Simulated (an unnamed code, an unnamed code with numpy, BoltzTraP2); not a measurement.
# Carriers in LiLuSe2 (invented, CuAu-ordered zincblende type), part 3 of 3

Wanted: the gap, valleys, effective masses and constant-relaxation-time transport of LiLuSe2 (invented, CuAu-ordered zincblende type).

unnamed code; DFT PBE, scalar-relativistic, plane waves, PAW.

So far, gap on the ground-state mesh (eV): step 2 (a first look on a coarse mesh) 2.62; step 3 (relaxing the structure) 2.95; step 6 (band mesh and path) 2.95.

### Step 10. Boltzmann transport at constant relaxation time

Boltzmann transport with one relaxation time: doping only moves the chemical potential, and τ drops out of the Seebeck and Hall coefficients.

This step: DFT PBE, scalar-relativistic, plane waves, PAW (unnamed code with numpy post-processing).

This step gave:

* hole density-of-states mass at 300 K: 3.66 m_e, all valleys
* electron density-of-states mass at 300 K: 2.55 m_e, all valleys; rough where light
* gap used: 2.926 eV

Rigid bands, constant relaxation time; rows that the mesh does not resolve are left out; y agrees with x. Transport, by row, the first 40 of 48 rows:

```tsv
T (K)	doping (cm^-3, + holes)	mu - E_VBM (eV)	S x (uV/K)	S z (uV/K)	sigma/tau x (1/(Ω m s))	sigma/tau z (1/(Ω m s))	kappa_e/tau x (W/(m K s))	kappa_e/tau z (W/(m K s))	S² sigma/tau x (W/(m K² s))	S² sigma/tau z (W/(m K² s))	R_H, B along z (cm³/C)	Lorenz number (1e-8 V²/K²)	conductivity mass (m_e)	minority/majority carriers	mean S with tau ~ 1/DOS (uV/K)
300	-1.00e21	3.085	-69.5	-50.4	2.27e19	2.48e19	1.58e14	1.65e14	1.10e11	6.29e10	-0.00628	2.29	1.21	2.60e-53	-41.8
300	-3.00e20	2.982	-143.8	-120.8	5.63e18	8.16e18	3.56e13	4.58e13	1.16e11	1.19e11	-0.0236	2.01	1.31	4.60e-51	-115.8
300	-1.00e20	2.934	-227.1	-207.1	1.76e18	2.78e18	1.07e13	1.40e13	9.09e10	1.19e11	-0.0747	1.87	1.34	8.90e-50	-197.2
300	-3.00e19	2.897	-325.6	-308.3	5.23e17	8.43e17	3.11e12	4.05e12	5.55e10	8.01e10	-0.251	1.81	1.34	1.30e-48	-294.3
300	-1.00e19	2.866	-418.5	-402.3	1.74e17	2.82e17	1.03e12	1.33e12	3.05e10	4.56e10	-0.754	1.79	1.34	1.20e-47	-386.7
300	-3.00e18	2.835	-521.7	-505.8	5.23e16	8.46e16	3.07e11	3.99e11	1.42e10	2.16e10	-2.51	1.78	1.34	1.40e-46	-489.6
300	-1.00e18	2.806	-616.1	-600.4	1.74e16	2.82e16	1.02e11	1.33e11	6.62e9	1.02e10	-7.54	1.78	1.34	1.30e-45	-584
300	-1.00e17	2.747	-814.5	-798.8	1.74e15	2.82e15	1.02e10	1.33e10	1.16e9	1.80e9	-75.4	1.78	1.34	1.30e-43	-782.3
300	1.00e17	0.1931	863.9	856	1.22e15	1.28e15	7.35e9	6.93e9	9.12e8	9.39e8	98.2	1.94	2.27	1.30e-43	805.2
300	1.00e18	0.1336	665.5	657.7	1.22e16	1.28e16	7.36e10	6.93e10	5.41e9	5.54e9	9.81	1.94	2.27	1.30e-45	606.8
300	3.00e18	0.1051	570.9	563.1	3.66e16	3.84e16	2.21e11	2.08e11	1.19e10	1.22e10	3.27	1.94	2.27	1.40e-46	512.3
300	1.00e19	0.0736	467.6	459.7	1.22e17	1.28e17	7.37e11	6.94e11	2.67e10	2.71e10	0.98	1.94	2.27	1.20e-47	409
300	3.00e19	0.0442	374	366	3.66e17	3.83e17	2.22e12	2.09e12	5.12e10	5.13e10	0.326	1.95	2.27	1.30e-48	315.7
300	1.00e20	0.0096	273.9	265.6	1.22e18	1.27e18	7.52e12	7.02e12	9.14e10	8.95e10	0.0966	1.98	2.28	1.00e-49	216.4
300	3.00e20	-0.0283	189.4	179.9	3.63e18	3.73e18	2.34e13	2.14e13	1.30e11	1.21e11	0.0312	2.07	2.31	8.10e-51	133.1
300	1.00e21	-0.0878	116.2	102.2	1.18e19	1.15e19	8.24e13	7.08e13	1.59e11	1.20e11	0.00847	2.24	2.41	2.40e-52	56.7
600	-1.00e21	3.072	-128.3	-94	2.33e19	2.32e19	3.08e14	2.58e14	3.84e11	2.05e11	-0.00638	2.08	1.21	9.10e-27	-80.1
600	-3.00e20	2.956	-217.9	-183.5	6.30e18	7.64e18	7.81e13	7.46e13	2.99e11	2.57e11	-0.0223	1.9	1.25	2.90e-25	-172.6
600	-1.00e20	2.883	-308.8	-274.9	2.02e18	2.60e18	2.45e13	2.41e13	1.93e11	1.97e11	-0.0686	1.83	1.27	3.50e-24	-263.8
600	-3.00e19	2.816	-411.1	-377.6	5.98e17	7.87e17	7.19e12	7.12e12	1.01e11	1.12e11	-0.23	1.81	1.28	4.40e-23	-366.1
600	-1.00e19	2.757	-505.4	-472	1.99e17	2.63e17	2.38e12	2.36e12	5.08e10	5.86e10	-0.693	1.8	1.28	4.00e-22	-460.3
600	-3.00e18	2.694	-609	-575.7	5.95e16	7.89e16	7.13e11	7.08e11	2.21e10	2.62e10	-2.31	1.8	1.28	4.50e-21	-563.9
600	-1.00e18	2.638	-703.6	-670.3	1.98e16	2.63e16	2.37e11	2.36e11	9.82e9	1.18e10	-6.94	1.79	1.28	4.10e-20	-658.6
600	-1.00e17	2.518	-902	-868.7	1.98e15	2.63e15	2.37e10	2.36e10	1.61e9	1.99e9	-69.4	1.79	1.28	4.10e-18	-857
600	1.00e17	0.4483	974.4	949.9	1.12e15	1.04e15	1.26e10	9.33e9	1.07e9	9.37e8	84.6	1.76	2.57	4.10e-18	893.1
600	1.00e18	0.3292	776	751.5	1.12e16	1.04e16	1.26e11	9.33e10	6.77e9	5.86e9	8.46	1.76	2.57	4.10e-20	694.7
600	3.00e18	0.2723	681.3	656.8	3.37e16	3.11e16	3.79e11	2.80e11	1.57e10	1.34e10	2.82	1.76	2.57	4.50e-21	600.1
600	1.00e19	0.2099	577.7	553.2	1.12e17	1.04e17	1.26e12	9.32e11	3.75e10	3.17e10	0.845	1.76	2.57	4.10e-22	496.5
600	3.00e19	0.1526	483.5	458.9	3.37e17	3.10e17	3.79e12	2.79e12	7.87e10	6.53e10	0.281	1.76	2.58	4.50e-23	402.2
600	1.00e20	0.0885	381.2	356.3	1.12e18	1.03e18	1.26e13	9.26e12	1.63e11	1.30e11	0.0837	1.76	2.59	3.90e-24	299.8
600	3.00e20	0.0266	290.6	264.9	3.33e18	3.00e18	3.73e13	2.73e13	2.81e11	2.11e11	0.0274	1.76	2.63	3.90e-25	208.9
600	1.00e21	-0.0515	199	171.3	1.07e19	9.21e18	1.18e14	8.55e13	4.25e11	2.70e11	0.0077	1.75	2.75	2.60e-26	117
900	-1.00e21	3.049	-171.6	-126.8	2.38e19	2.11e19	4.40e14	3.04e14	7.00e11	3.39e11	-0.00635	1.92	1.23	1.10e-17	-111.4
900	-3.00e20	2.911	-266.8	-222.5	6.73e18	6.95e18	1.22e14	9.12e13	4.79e11	3.44e11	-0.0217	1.82	1.24	2.10e-16	-208.3
900	-1.00e20	2.813	-359.2	-315.2	2.19e18	2.37e18	3.93e13	3.01e13	2.83e11	2.36e11	-0.0659	1.79	1.25	2.20e-15	-301.3
900	-3.00e19	2.715	-462.2	-418.3	6.53e17	7.18e17	1.16e13	8.99e12	1.39e11	1.26e11	-0.221	1.77	1.25	2.60e-14	-404.4
900	-1.00e19	2.629	-556.7	-512.8	2.17e17	2.40e17	3.87e12	2.99e12	6.73e10	6.31e10	-0.663	1.77	1.25	2.40e-13	-498.9
900	-3.00e18	2.535	-660.3	-616.5	6.51e16	7.20e16	1.16e12	8.97e11	2.84e10	2.74e10	-2.21	1.77	1.25	2.70e-12	-602.6
900	-1.00e18	2.45	-755	-711.2	2.17e16	2.40e16	3.86e11	2.99e11	1.24e10	1.21e10	-6.64	1.77	1.25	2.40e-11	-697.3
900	-1.00e17	2.271	-953.4	-909.6	2.17e15	2.40e15	3.86e10	2.99e10	1.97e9	1.99e9	-66.4	1.77	1.25	2.40e-9	-895.7
```

Mean of the diagonal. Table of Seebeck coefficient by p-type doping:

```tsv
p-type doping (cm^-3)	300 K (μV/K)	600 K (μV/K)	900 K (μV/K)
1.0e17	861	966	1019
1.0e18	663	768	820
3.0e18	568	673	726
1.0e19	465	570	622
3.0e19	371	475	528
1.0e20	271	373	424
3.0e20	186	282	331
1.0e21	112	190	232
```

The density of states has structure finer than the step of the table below, so its rows give means over 0.1 eV, whole bins alone (the curve runs from -1.5 to 4.42 eV). Peaks (eV: height): -1.12: 6.33, -0.80: 14.0, -0.64: 9.26, -0.42: 11.5, -0.24: 8.48, 3.86: 5.11.

Table of density of states by energy, zero at the valence-band maximum; means over each step:

energy (eV), density of states (states/eV/cell) and a bar:
```
     -1.4        2.0 #####
     -1.3        3.8 ##########
     -1.2        4.4 ############
     -1.1        6.0 ################
     -1.0        5.3 ##############
     -0.9        6.0 ################
     -0.8       11.3 ##############################
     -0.7        5.4 ##############
     -0.6        6.6 ##################
     -0.5        6.8 ##################
     -0.4        8.7 #######################
     -0.3        7.2 ###################
     -0.2        5.8 ################
     -0.1        2.0 #####
      0.0        0.4 #
      0.1        0.0 
      0.2        0.0 
      0.3        0.0 
      0.4        0.0 
      0.5        0.0 
      0.6        0.0 
      0.7        0.0 
      0.8        0.0 
      0.9        0.0 
      1.0        0.0 
      1.1        0.0 
      1.2        0.0 
      1.3        0.0 
      1.4        0.0 
      1.5        0.0 
      1.6        0.0 
      1.7        0.0 
      1.8        0.0 
      1.9        0.0 
      2.0        0.0 
      2.1        0.0 
      2.2        0.0 
      2.3        0.0 
      2.4        0.0 
      2.5        0.0 
      2.6        0.0 
      2.7        0.0 
      2.8        0.0 
      2.9        0.1 
      3.0        0.7 ##
      3.1        1.0 ###
      3.2        1.4 ####
      3.3        1.9 #####
      3.4        2.4 ######
      3.5        2.8 #######
      3.6        3.2 #########
      3.7        4.4 ############
      3.8        4.9 #############
      3.9        4.5 ############
      4.0        3.4 #########
      4.1        2.8 ########
      4.2        2.7 #######
      4.3        3.5 #########
```

Settings: bands on 14×14×10 points, 1384 star functions (5 a point), sums on 81×81×60; no shift of the gap.

The thermal density-of-states mass of electrons, 2.5 mₑ, agrees with 2.4 mₑ from the curvature and the valley count.

### Step 11. The same bands in BoltzTraP2

BoltzTraP2 reads the same dense bands, as an independent check.

This step: DFT PBE, scalar-relativistic, plane waves, PAW; rigid bands, constant relaxation time (BoltzTraP2 26.3.1).

Started as:

```
> btp2 -vv -n 2 interpolate -m 5 -e -0.12 -E 0.12 boltztrap.boltztrap
> btp2 -vv -n 2 integrate interpolation.bt2 250:800:250
```

Numbers of over 12 decimals in the logs are rounded to 6 here.

The log of the run:

```text
[... loader messages cut ...]
INFO    │ successfully loaded a VASP calculation
INFO    │ Fermi energy: 0.235848
INFO    │ Number of independent second-order linear response tensors: 2
INFO    │ Nvalence (before BANDANA) = 60.0
INFO    │ BANDANA output
INFO    │ 24 0.089373 0.120531 True
INFO    │ 25 0.108932 0.146531 True
INFO    │ 26 0.128114 0.157853 True
INFO    │ 27 0.139778 0.161354 True
INFO    │ 28 0.155046 0.182005 True
INFO    │ 29 0.155046 0.182005 True
INFO    │ 30 0.289692 0.340353 True
INFO    │ 31 0.290364 0.351040 True
INFO    │ 32 0.325462 0.356739 True
INFO    │ 33 0.344719 0.392991 True
INFO    │ Nvalence (after BANDANA chops off low and high lying bands) = 12.0
INFO    │ there are 216 irreducible k points in the input
INFO    │ 1080 irreducible k points have been requested
INFO    │ 16 unique rotations
INFO    │ 17280 total k points in the sphere
INFO    │ 1305 irreducible k points have been generated
INFO    │ the interpolation took 0.146 s
INFO    │ about to save the results to <dir>
INFO    │ saving the results took 0.0577 s
INFO    │ successfully loaded a BT2 calculation
INFO    │ Fermi energy: 0.235848
INFO    │ sucessfully loaded interpolation.bt2
INFO    │ rebuilding the bands took 0.225 s
INFO    │ computing the DOS took 0.166 s
INFO    │ smoothing the DOS took 0.000613 s
INFO    │ Temperatures: [250. 500. 750.]
INFO    │ Fermi level from DFT: 0.235848
INFO    │ Refined Fermi level: 0.235834
INFO    │ Intrinsic chemical potential for each T: [0.23583442 0.23583442 0.23583442]
INFO    │ Chemical potentials: [0.11141996 0.11181556 0.11221115 0.11260675 0.11300234 0.11339794
INFO    │  ...
INFO    │ computing the FD moments took 0.167 s
INFO    │ trace output file: interpolation.trace
INFO    │ conductivity/seebeck output file: interpolation.condtens
INFO    │ Hall coefficient output file: interpolation.halltens
INFO    │ JSON output file: interpolation.btj
```

The job ended after 3.9 s (2 threads of Arm Neoverse V2, shared host; peak memory 0.68 GiB; 4.2 s of CPU time).

Resolved: 1.6 or more steps of the interpolation mesh to the thermal or Fermi wavevector, and some 400 points in the thermal shell; interpolated between the rows of .condtens and .halltens to the stated doping; y agrees with x. Transport, by row:

```tsv
T (K)	doping (cm^-3, + holes)	mu - E_VBM (eV)	S x (uV/K)	S z (uV/K)	sigma/tau x (1/(Ω m s))	sigma/tau z (1/(Ω m s))	kappa_e/tau x (W/(m K s))	kappa_e/tau z (W/(m K s))	R_H xyz, B along z (cm³/C)	resolved by the mesh
250	-1.00e21	3.086	-55.9	-42	2.28e19	2.50e19	1.33e14	1.42e14	-0.00626	yes
250	-3.00e20	2.985	-129.2	-105.1	5.34e18	8.11e18	2.96e13	4.08e13	-0.0246	yes
250	-1.00e20	2.94	-204.3	-185	1.68e18	2.84e18	8.82e12	1.24e13	-0.0779	yes
250	-3.00e19	2.907	-300.6	-283.7	5.03e17	8.76e17	2.52e12	3.61e12	-0.261	yes
250	-1.00e19	2.882	-392.9	-376.4	1.68e17	2.95e17	8.29e11	1.20e12	-0.784	yes
250	-1.00e18	2.831	-590.2	-573.9	1.69e16	2.97e16	8.23e10	1.19e11	-7.84	yes
250	1.00e18	0.1051	638.6	632.3	1.23e16	1.31e16	6.01e10	6.02e10	10.1	yes
250	1.00e19	0.055	440.9	434.6	1.23e17	1.31e17	6.05e11	6.04e11	1.01	yes
250	3.00e19	0.0302	347.7	341.3	3.68e17	3.93e17	1.83e12	1.82e12	0.335	yes
250	1.00e20	2.00e-4	248.9	242.3	1.22e18	1.30e18	6.20e12	6.12e12	0.0989	yes
250	3.00e20	-0.034	166.5	159.3	3.65e18	3.81e18	1.94e13	1.87e13	0.0317	yes
250	1.00e21	-0.0912	96.7	87	1.19e19	1.17e19	6.96e13	6.31e13	0.00865	yes
500	-1.00e21	3.078	-110.5	-80.8	2.32e19	2.38e19	2.59e14	2.34e14	-0.00635	yes
500	-3.00e20	2.967	-198.4	-165.9	6.06e18	7.82e18	6.27e13	6.71e13	-0.0227	yes
500	-1.00e20	2.902	-287.9	-255.3	1.92e18	2.68e18	1.95e13	2.16e13	-0.0707	yes
500	-3.00e19	2.845	-389.5	-357.2	5.67e17	8.12e17	5.71e12	6.37e12	-0.239	yes
500	-1.00e19	2.796	-483.5	-451.3	1.88e17	2.71e17	1.89e12	2.11e12	-0.718	yes
500	-1.00e18	2.696	-681.5	-649.5	1.88e16	2.72e16	1.88e11	2.11e11	-7.19	yes
500	1.00e18	0.2599	747	726.6	1.16e16	1.13e16	1.17e11	9.12e10	8.84	yes
500	1.00e19	0.1604	548.9	528.5	1.16e17	1.13e17	1.18e12	9.13e11	0.883	yes
500	3.00e19	0.1124	454.8	434.3	3.49e17	3.38e17	3.53e12	2.74e12	0.294	yes
500	1.00e20	0.0583	353.1	332.2	1.16e18	1.12e18	1.18e13	9.09e12	0.0873	yes
500	3.00e20	0.0047	264	242	3.45e18	3.27e18	3.53e13	2.69e13	0.0284	yes
500	1.00e21	-0.0661	177.1	151.8	1.12e19	9.98e18	1.14e14	8.46e13	0.00793	yes
750	-1.00e21	3.062	-151.9	-111.5	2.36e19	2.22e19	3.78e14	2.85e14	-0.00636	yes
750	-3.00e20	2.936	-245.3	-204.5	6.53e18	7.31e18	1.00e14	8.47e13	-0.022	yes
750	-1.00e20	2.85	-337.3	-296.3	2.11e18	2.50e18	3.20e13	2.78e13	-0.0674	yes
750	-3.00e19	2.767	-440.1	-399.1	6.25e17	7.56e17	9.43e12	8.29e12	-0.226	yes
750	-1.00e19	2.695	-534.4	-493.5	2.08e17	2.52e17	3.13e12	2.76e12	-0.68	yes
750	-1.00e18	2.546	-732.6	-691.7	2.07e16	2.53e16	3.11e11	2.75e11	-6.81	yes
750	1.00e18	0.439	807.4	780.2	1.05e16	9.09e15	1.25e11	9.07e10	8.03	yes
750	1.00e19	0.29	609.1	581.9	1.05e17	9.08e16	1.25e12	9.10e11	0.802	yes
750	3.00e19	0.2186	514.7	487.5	3.15e17	2.72e17	3.76e12	2.73e12	0.267	yes
750	1.00e20	0.1394	411.8	384.5	1.05e18	8.99e17	1.25e13	9.04e12	0.0796	yes
750	3.00e20	0.0644	319.6	292	3.11e18	2.64e18	3.68e13	2.67e13	0.0261	yes
750	1.00e21	-0.026	223.1	195	1.00e19	8.14e18	1.16e14	8.39e13	0.00746	yes
```

### Step 12. What came out

```json
{
 "gap": "2.926 eV, indirect",
 "valence-band maximum": "Z",
 "conduction-band minimum": "k = (0.4, -0.5, 0)",
 "electron masses (mₑ)": "0.899, 0.935, 1.06",
 "electron valleys": "4",
 "hole masses along [100], from the top branch down (mₑ)": "4.69, 0.69",
 "hole masses along [001], from the top branch down (mₑ)": "2.02, 2.02",
 "Seebeck coefficient at 300 K, n-type 1e19 cm⁻³ (x, y, z)": "-418, -418, -402 µV/K",
 "Seebeck coefficient at 300 K, p-type 1e19 cm⁻³ (x, y, z)": "468, 468, 460 µV/K"
}
```

What this shows: LiLuSe2 (invented, CuAu-ordered zincblende type) has an indirect gap of 2.93 eV at this level, from Z to k = (0.4, -0.5, 0), with conductivity masses of 0.96 mₑ (from the curvature) for electrons and 2.3 mₑ (thermal average) for holes. The thermal electron mass at 300 K is 1.3 mₑ, far from the curvature value, so the band is not a simple parabola over kT or further valleys take part. A second conduction valley lies only 0.203 eV higher and fills at high doping or temperature. The valence top is 2-fold degenerate, so holes have several branches whose masses depend on direction. At 1e20 cm⁻³ and 300 K the power factor over τ is about equal for electrons and holes. Between 1e17 and 1e18 cm⁻³ the Seebeck coefficient of holes falls by 198 µV/K, the (k/e) ln 10 = 198 µV/K a decade of a non-degenerate gas. Semilocal functionals usually give gaps that are too small, and light masses that are too light along with them. Spin–orbit coupling is left out, which can shift and split bands of the heavier elements. The structure was built on a prototype and is not known to exist; its stability against other structures was not tested.

[Launcher and loader lines and one remark on files are left out of these logs.]

[Logs are printed without paths, hosts, clocks, repeated set-up lines and the standing remarks that a program may print on its own settings, such as how far it seeks lower states.]

[Hosts, paths, dates, database ids (printed as entryN), source tags and the programs' standing remarks are cut or masked in the printed files.]
